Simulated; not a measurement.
# free-standing triangular Co monolayer, spacing 2.8 A: parallel and opposed starts

Wanted: the moments of free-standing triangular Co monolayer, spacing 2.8 A and the energy of each order that was tried.

Main program and level: unnamed code; LDA; plane-wave spin-polarised DFT, collinear, PAW, self-consistent single point; PAW set soft_1.

## (1) Set-up

The cell holds 1 atom: 1 Co. Its edges and angles: a = 2.800 Å, b = 2.800 Å, c = 14.000 Å, α = 90.0°, β = 90.0°, γ = 120.0°. model lattice. Vacuum lies along c.

## (2) Start 1: ferro +

The density is converged from the given moments; the state reached depends on that start.

All moments start parallel, the simplest order.

input.yaml reads:

```yaml
crystal:
  lattice:
    - [2.8, 0.0, 0.0]
    - [-1.4, 2.424871, 0.0]
    - [0.0, 0.0, 14.0]
  atoms:
    - { symbol: Co, position: [0.0, 0.0, 0.5], spin: 2.0 }
magnetization:
  spin_polarized: true
kpoints:
  mp_grid: { grid: [16, 16, 1] }
hamiltonian:
  xc: lda
  pseudopotentials: { kind: paw, paw: { folder: soft_1 }, xc_functional: pbe }
scf:
  occupations: { method: fermi_dirac, width: 0.1 }
  lower_state_search: "off"
checkpoint:
  write: ground.run
  compress: false
  write_wavefunctions: false
  write_every: 100000
```

Run with:

```
> dft run input.yaml --threads 4 --pin off --max-ram 8192MiB --backend cpu --events-out ev --progress --plain --runs-dir out
```

Numbers of over 12 decimals in the logs are rounded to 6 here.

The program printed:

```text
Engine: dft, aarch64-unknown-linux-gnu
Pseudopotentials: kind: paw
Pseudopotential: Co, paw, valence charge 17, recommended cutoff 420 eV (normal), soft_1/Co.paw
Functional definition: SPW92
  exchange = slater_x
  correlation = pw_c
Crystal: 1 atoms, lattice volume = 95.055 Å³
Basis set: ecut = 420 eV, 1871 PW (Γ)
Bands: 14, of which v1, the nominal top of the filled ones, is band 9 counted from 1 (8 counted from 0)
Symmetry: 24 space group operations
Space group: P6/mmm (ITA 191), of the structure as read, at distance tolerance 4.6e-5 Å
Magnetic group: BNS 191.233 (UNI 1463), of the structure as read, at distance tolerance 4.6e-5 Å
k-points: 30 of 256
Non-local potential: Co, projectors of the file, l = 0: 3, l = 1: 2, l = 2: 3, l = 3: 1
PAW form: soft (Blöchl's): semilocal exchange-correlation on the pseudo side does not see the compensation charge
PAW frozen core: Co, regenerated for the run's functional, and the local potential with it (the file was generated under x = pbe(κ = 0.804, μ = 0.219515), c = pbe(β = 0.066725))
PAW one-centre angular grid: Co, 590 points (default); XC on 64 Gauss nodes
Initial density: superposition of atomic densities (neutral atoms: chi_scale 0, normalization atom)
Starting moments: Σ|m| = 2 μB on 1 of 1 site
Initial wavefunctions: pseudopotential atomic-orbital guess
Functional: x = slater, c = lda
SCF iter   1: F=—  HF=-5060.261587 eV  |F-HF|=—  |Δ(HF+E_count)|=         —  Δρ=3.42e-2 (↑3.42e-2 ↓3.14e-2)  dr2=3.15e0  dr2_m=4.90e-2  M=1.889 μB ∫|m|=1.898 μB  β_m=1.00  ethr=3.10e-3  ⟨swp⟩=6.0  Hψ=4664  notcnv=0
preconditioner: auto → LDOS  [metal: Δε(μ)=0.042 eV  Ē_g=8.152 eV  σ=0.100 eV  W_gap=0.11  n_scr=8 (ndim 8)  ℏωp=11.4 eV  f_vac=0.692  D(μ)=4.37/eV (n_scr^D=42)]
spin=Collinear: LDOS preconditioning applied to the charge; magnetization (m = ρ↑ − ρ↓) channel mixes plain (no charge-response kernel on spin).
SCF iter   2: F=—  HF=-5060.019070 eV  |F-HF|=—  |Δ(HF+E_count)|=   2.43e-1  Δρ=2.41e-2 (↑2.41e-2 ↓9.47e-3)  dr2=1.14e0  dr2_m=5.04e-2  M=1.946 μB ∫|m|=1.990 μB  β_m=1.00  ethr=3.10e-3  ⟨swp⟩=2.9  Hψ=1873  notcnv=0  defer=15
SCF iter   3: F=—  HF=-5059.843841 eV  |F-HF|=—  |Δ(HF+E_count)|=   1.75e-1  Δρ=9.99e-3 (↑9.99e-3 ↓6.66e-3)  dr2=2.33e-1  dr2_m=2.07e-2  M=1.979 μB ∫|m|=2.041 μB  β_m=1.00  ethr=3.10e-3  ⟨swp⟩=2.5  Hψ=1257  notcnv=0  defer=15
SCF iter   4: F=—  HF=-5059.793769 eV  |F-HF|=—  |Δ(HF+E_count)|=   5.01e-2  Δρ=4.30e-3 (↑4.30e-3 ↓4.09e-3)  dr2=2.98e-2  dr2_m=5.92e-3  M=1.993 μB ∫|m|=2.082 μB  β_m=1.00  ethr=1.37e-3  ⟨swp⟩=2.2  Hψ=1331  notcnv=0  defer=14
SCF iter   5: F=—  HF=-5059.802878 eV  |F-HF|=—  |Δ(HF+E_count)|=   9.11e-3  Δρ=3.14e-3 (↑1.36e-3 ↓3.14e-3)  dr2=3.29e-3  dr2_m=2.89e-3  M=2.002 μB ∫|m|=2.113 μB  β_m=1.00  ethr=1.75e-4  ⟨swp⟩=2.0  Hψ=1207  notcnv=0  defer=13
SCF iter   6: F=—  HF=-5059.811846 eV  |F-HF|=—  |Δ(HF+E_count)|=   8.97e-3  Δρ=1.28e-3 (↑7.89e-4 ↓1.28e-3)  dr2=1.79e-3  dr2_m=1.40e-4  M=2.004 μB ∫|m|=2.122 μB  β_m=0.30  ethr=1.94e-5  ⟨swp⟩=2.1  Hψ=1316  notcnv=0  defer=11
Mixer restart at iter 6: flushing history
spin-set hold released at iteration 6 (site moments contracting): the magnetisation degrees of freedom join the quasi-Newton model from the next iteration; the mixer history was flushed
SCF iter   7: F=—  HF=-5059.818686 eV  |F-HF|=—  |Δ(HF+E_count)|=   6.84e-3  Δρ=1.09e-3 (↑4.91e-4 ↓1.09e-3)  dr2=1.02e-3  dr2_m=2.07e-4  M=2.004 μB ∫|m|=2.125 μB  β_m=0.65  ethr=1.05e-5  ⟨swp⟩=1.0  Hψ=872  notcnv=0  defer=10
SCF iter   8: F=—  HF=-5059.825654 eV  |F-HF|=—  |Δ(HF+E_count)|=   6.97e-3  Δρ=6.10e-4 (↑2.53e-4 ↓6.10e-4)  dr2=1.70e-4  dr2_m=1.48e-4  M=2.007 μB ∫|m|=2.137 μB  β_m=0.79  ethr=6.03e-6  ⟨swp⟩=2.0  Hψ=1614  notcnv=0  defer=10
SCF iter   9: F=—  HF=-5059.825700 eV  |F-HF|=—  |Δ(HF+E_count)|=   4.66e-5  Δρ=2.02e-4 (↑1.24e-4 ↓2.02e-4)  dr2=3.24e-5  dr2_m=1.02e-5  M=2.006 μB ∫|m|=2.137 μB  β_m=0.75  ethr=1.00e-6  ⟨swp⟩=1.6  Hψ=997  notcnv=0  defer=9
SCF iter  10: F=—  HF=-5059.825733 eV  |F-HF|=—  |Δ(HF+E_count)|=   3.27e-5  Δρ=7.99e-5 (↑6.32e-5 ↓7.99e-5)  dr2=1.33e-5  dr2_m=3.68e-7  M=2.006 μB ∫|m|=2.138 μB  β_m=0.67  ethr=1.91e-7  ⟨swp⟩=2.5  Hψ=1317  notcnv=0  defer=9
SCF iter  11: F=—  HF=-5059.825731 eV  |F-HF|=—  |Δ(HF+E_count)|=   1.93e-6  Δρ=2.62e-5 (↑1.58e-5 ↓2.62e-5)  dr2=6.92e-7  dr2_m=2.79e-7  M=2.006 μB ∫|m|=2.138 μB  β_m=0.83  ethr=7.81e-8  ⟨swp⟩=2.3  Hψ=1080  notcnv=0  defer=9
SCF iter  12: F=—  HF=-5059.825733 eV  |F-HF|=—  |Δ(HF+E_count)|=   1.83e-6  Δρ=1.34e-5 (↑1.34e-5 ↓1.29e-5)  dr2=3.73e-7  dr2_m=4.78e-8  M=2.006 μB ∫|m|=2.138 μB  β_m=0.87  ethr=4.07e-9  ⟨swp⟩=2.2  Hψ=1114  notcnv=0  defer=9
iter 13 did not close the SCF: its close was put off for the exchange–correlation potential of the local minority spin (scf_convergence_deferred on its scf_iter line)
SCF iter  13: F=-5059.825733 eV  HF=-5059.825733 eV  |F-HF|=4.76e-9  |Δ(HF+E_count)|=   2.08e-7  Δρ=3.01e-6 (↑3.01e-6 ↓2.25e-6)  dr2=1.87e-8  dr2_m=6.51e-10  M=2.006 μB ∫|m|=2.138 μB  β_m=0.93  ethr=5.88e-10  ⟨swp⟩=1.0  Hψ=1973  notcnv=0
iter 14 met the thresholds in force, and the SCF goes on: an eigenvalue changes by 1.75 meV, over its tolerance of 1.00 meV (output.eigenvalues, Limitations)
SCF iter  14: F=-5059.825733 eV  HF=-5059.825733 eV  |F-HF|=2.91e-11  |Δ(HF+E_count)|=   1.06e-9  Δρ=2.90e-7 (↑2.90e-7 ↓2.15e-7)  dr2=1.71e-10  dr2_m=3.61e-12  M=2.006 μB ∫|m|=2.138 μB  β_m=0.88  ethr=1.10e-10  ⟨swp⟩=1.0  Hψ=2173  notcnv=0
SCF iter  15: F=-5059.825733 eV  HF=-5059.825733 eV  |F-HF|=4.55e-12  |Δ(HF+E_count)|=  1.19e-10  Δρ=2.76e-8 (↑2.60e-8 ↓2.76e-8)  dr2=6.80e-13  dr2_m=4.33e-13  M=2.006 μB ∫|m|=2.138 μB  ethr=1.01e-12  ⟨swp⟩=1.0  Hψ=2319  notcnv=0
SCF 1 converged in 15 iterations: F = -5059.825733 eV  dr2 = 6.80e-13
  greatest PAW one-centre occupation: 1.003 electrons in one spin orbital (limit 2), on the Co atom at site 0 (counted from 0), in its partial waves of l = 1
SCF converged after 15 iterations
an eigenvalue changed by more than its tolerance at an iteration that met the thresholds in force, so the SCF went on 1 time: the last check found none over its tolerance
Magnetization: 2.0061 μB (9.5031 up, 7.4969 down)
Absolute magnetization: 2.1378 μB (∫|ρ↑−ρ↓|, with the PAW one-centre terms)
Spin contamination: 0.0436 ħ² per cell (⟨S²⟩ above its minimum at these occupations)
Per-site moments (μB) at R_I (Å): [(2.055381, 1.155000)]
Free energy (F): -5059.825733 eV
Harris-Foulkes:  -5059.825733 eV  (|F-HF|=4.55e-12)
Internal energy: -5059.716946 eV  (E = F + TS)
E sigma→0 (E₀):  -5059.771339 eV
Entropy (-TS):   -0.108788 eV (-108.788 meV/atom)
Fermi energy:    -2.233766 eV
--- Per-component energies (eV) ---
  E_band       = -586.404354
  E_kinetic    = 285.823680
  E_local      = -10462.356146  (includes V_loc(G=0)·N_el)
  E_nonlocal   = 442.575466
  E_hartree    = 4909.483540
  E_xc         = -86.275611
  E_vxc        = -111.385875  (∫ρ·V_xc dr)
  E_paw        = -1511.217931  (= ΣΔE_a)
  E_vpaw       = -560.028619  (= ΣTr[D̂ρ^β])
  E_aug_tail   = -0.000027  (compensation charges beyond the density's cutoff)
  E_ewald      = 1361.831832
  E_core_change = 0.418251  (= ΣΔE_core)
  E_smearing   = -0.108788  (= −TS)
  E_closure    = 0.000000  (closes the sum)
  Σ components = -5059.825733   (vs F -5059.825733, Δ=0.00e0)
```

Elapsed: 3 s, on 4 threads of Arm Neoverse V1, shared host; peak memory 0.33 GiB; 8.5 s of CPU time.

In the SCF lines HF is the Harris–Foulkes energy and dr2 the Hartree energy of the density residual, in eV; the loop may stop once dr2 is under the threshold and the program's other checks hold. Hψ counts applications of the Hamiltonian.

Site moment by atom:

```
atom  site moment (μB)
 Co1              2.06
```

The run ends ferromagnetic, with moments up to 2.06 μB.

## (3) Order 2, typed as antiferro q=(0,1/2,0) +−

Wavevectors q are in fractions of the reciprocal vectors of the first cell as typed.

Opposed moments come next; the k mesh has the same density, so that energies compare.

This order needs a doubled cell of 2 atoms.

input.yaml, the sections that differ from step 2:

```yaml
crystal:
  lattice:
    - [2.8, 0.0, 0.0]
    - [-2.8, 4.849742, 0.0]
    - [0.0, 0.0, 14.0]
  atoms:
    - { symbol: Co, position: [0.0, 0.0, 0.5], spin: 2.0 }
    - { symbol: Co, position: [0.0, 0.5, 0.5], spin: -2.0 }
kpoints:
  mp_grid: { grid: [16, 8, 1] }
# magnetization, hamiltonian, scf, checkpoint: as in step 2
```

The program printed:

```text
[...]
Crystal: 2 atoms, lattice volume = 190.110 Å³
Basis set: ecut = 420 eV, 3715 PW (Γ)
Bands: 23, of which v1, the nominal top of the filled ones, is band 17 counted from 1 (16 counted from 0)
Symmetry: 8 space group operations
[...]
k-points: 41 of 128
[...]
Starting moments: Σ|m| = 4 μB on 2 of 2 sites
Starting magnetic order: antiferromagnet; a translation exchanges its spin sublattices: spin-degenerate at every k-point
[...]
SCF iter   1: F=—  HF=-10120.258659 eV  |F-HF|=—  |Δ(HF+E_count)|=         —  Δρ=3.54e-2 (↑3.54e-2 ↓3.54e-2)  dr2=7.19e0  dr2_m=1.32e-1  M=0.000 μB ∫|m|=3.685 μB  β_m=0.30  ethr=3.10e-3  ⟨swp⟩=6.9  Hψ=4597  notcnv=0
[...]
SCF iter  17: F=-10119.272168 eV  HF=-10119.272168 eV  |F-HF|=3.46e-11  |Δ(HF+E_count)|=  8.84e-10  Δρ=7.80e-8 (↑7.80e-8 ↓7.80e-8)  dr2=2.74e-11  dr2_m=3.05e-12  M=0.000 μB ∫|m|=4.093 μB  ethr=1.70e-12  ⟨swp⟩=1.0  Hψ=2473  notcnv=0
SCF 1 converged in 17 iterations: F = -10119.272168 eV  dr2 = 2.74e-11
[...]
SCF converged after 17 iterations
[...]
Magnetization: 0.0000 μB (17.0000 up, 17.0000 down)
Absolute magnetization: 4.0932 μB (∫|ρ↑−ρ↓|)
[...]
Per-site moments (μB) at R_I (Å): [(1.977841, 1.155000), (-1.977841, 1.155000)]
Free energy (F): -10119.272168 eV
[...]
Internal energy: -10118.925847 eV  (E = F + TS)
E sigma→0 (E₀):  -10119.099007 eV
Entropy (-TS):   -0.346321 eV (-173.161 meV/atom)
Fermi energy:    -2.207828 eV
[...]
```

Elapsed: 4.5 s, on 4 threads; peak memory 0.57 GiB; 16 s of CPU time.

Site moment by atom:

```
atom  site moment (μB)
 Co1              1.98
 Co2             -1.98
```

The run ends antiferromagnetic, with moments up to 1.98 μB, 190 meV an atom above the first run in free energy.

## (4) Ranking

Lowest of the starts tried; no proof of the ground state. Ranking, by row:

```
             typed order        final state  order kept  energy over the lowest (meV an atom)  energy (meV a magnetic atom)  largest moment (μB)  net moment (μB a cell)  atoms
                 ferro +      ferromagnetic         yes                                     0                             0                2.055                   2.006      1
antiferro q=(0,1/2,0) +-  antiferromagnetic         yes                                 189.6                         189.6                1.978                       0      2
```

## (5) Results

```
lowest state found                : ferromagnetic (typed ferro +)
largest site moment in that state : 2.06 μB
net moment a cell in that state   : 2.01 μB
next state                        : antiferromagnetic, 190 meV a magnetic atom higher
```

In words: Of the runs that finished, the ferromagnetic state from the start «ferro +» lies lowest, with moments up to 2.06 μB, 190 meV a magnetic atom below the next, an antiferromagnetic state. The moments on Co change by no more than 4 % between the orders, so they keep their size. These are free energies at a smearing of 0.1 eV; extrapolated to zero width the step to the next state is 222 meV a magnetic atom.

Caveats: Only free energies at a smearing of 0.1 eV are compared; with states at the Fermi level the differences shift at zero width. Only 2 distinct collinear end states were compared; further patterns, canted and longer-period orders are not in the ranking. The program's own search for lower states was off in the run that this rests on.

[Logs and program files are shortened in this print: banners, set-up blocks, solver, clock and traceback lines can be left out without a mark of their own.]

[Logs are printed without paths, hosts, clocks, repeated set-up lines and the standing remarks that a program may print on its own settings, such as how far it seeks lower states.]

[Hosts, paths, dates, database ids (printed as entryN), source tags and the programs' standing remarks are cut or masked in the printed files.]

[Where a cell is said to come from a database of computed structures, the database is the Materials Project.]
